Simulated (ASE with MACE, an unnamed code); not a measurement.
# What went wrong? amorphous Al18.5O66.2Ta15.4 (130 atoms)

Program: the unnamed code. The cell: 24 Al, 86 O and 20 Ta.

Input file input.yaml:

```yaml
crystal:
  lattice:
    - [11.59525, 0.0, 0.0]
    - [0.0, 11.59525, 0.0]
    - [0.0, 0.0, 11.59525]
  atoms:
    - { symbol: Al, position: [0.50521, 0.71048, 0.54848] }
    - { symbol: Al, position: [0.57096, 0.16023, 0.98432] }
    - { symbol: Al, position: [0.78789, 0.66423, 0.33689] }
    - { symbol: Al, position: [0.317, 0.99395, 0.5983] }
    - { symbol: Al, position: [0.87297, 0.13634, 0.08944] }
    - { symbol: Al, position: [0.31078, 0.61761, 0.71895] }
    - { symbol: Al, position: [0.55339, 0.61897, 0.80153] }
    - { symbol: Al, position: [0.40977, 0.99412, 0.79078] }
    - { symbol: Al, position: [0.71827, 0.32614, 0.61553] }
    - { symbol: Al, position: [0.49419, 0.31355, 0.79134] }
    - { symbol: Al, position: [0.13905, 0.14885, 0.44803] }
    - { symbol: Al, position: [0.03327, 0.37502, 0.02129] }
    - { symbol: Al, position: [0.41212, 0.20003, 0.24141] }
    - { symbol: Al, position: [0.75608, 0.60174, 0.61417] }
    - { symbol: Al, position: [0.38657, 0.4771, 0.94427] }
    - { symbol: Al, position: [0.58064, 0.87778, 0.91977] }
    - { symbol: Al, position: [0.9285, 0.45497, 0.70587] }
    - { symbol: Al, position: [0.0597, 0.62258, 0.61863] }
    [... 106 atom lines left out ...]
    - { symbol: Ta, position: [0.85183, 0.42434, 0.19108] }
    - { symbol: Ta, position: [0.83044, 0.739, 0.82349] }
    - { symbol: Ta, position: [0.8574, 0.1052, 0.53579] }
    - { symbol: Ta, position: [0.30213, 0.90355, 0.31758] }
    - { symbol: Ta, position: [0.1639, 0.07582, 0.17072] }
    - { symbol: Ta, position: [0.14009, 0.36418, 0.29175] }
kpoints:
  mp_grid: { grid: [1, 1, 1] }
hamiltonian:
  xc: pbe
  hubbard: { sites: [{ species: O, l: f, u_eff: 4.0 }] }
scf:
  occupations: { method: gaussian, width: 0.025 }
  max_iter: 80
output:
  forces: true
```

Launch:

```console
$ dft run input.yaml --threads 4 --pin off --max-ram 8192MiB --backend cpu --events-out ev --progress --plain --runs-dir out
```

The program printed:

```text
Error: inconsistent input (hamiltonian.hubbard.sites[].l, hamiltonian.hubbard.sites[].shell): the file of O doesn't list 4f, and it can't be added: PBE doesn't bind the shell 4f of the free atom, whose level lies at +1.15 eV. Type an atom or ion with it (hamiltonian.pseudopotentials.projection_atoms), take another file or name another shell
```

The job ended after 0.1 s (4 threads of Arm Neoverse V1, shared host; peak memory 0.083 GiB).

Q: Name the fault and the fix.

A U on a shell that isn't there: hamiltonian.hubbard.sites = [{"species": "O", "l": "f", "u_eff": 4.0}].

The fix is to take out hamiltonian.hubbard.sites.

The program refused it before any cycle.

[Logs are printed without paths, hosts, clocks, repeated set-up lines and the standing remarks that a program may print on its own settings, such as how far it seeks lower states.]

[Hosts, paths, dates, database ids (printed as entryN), source tags and the programs' standing remarks are cut or masked in the printed files.]
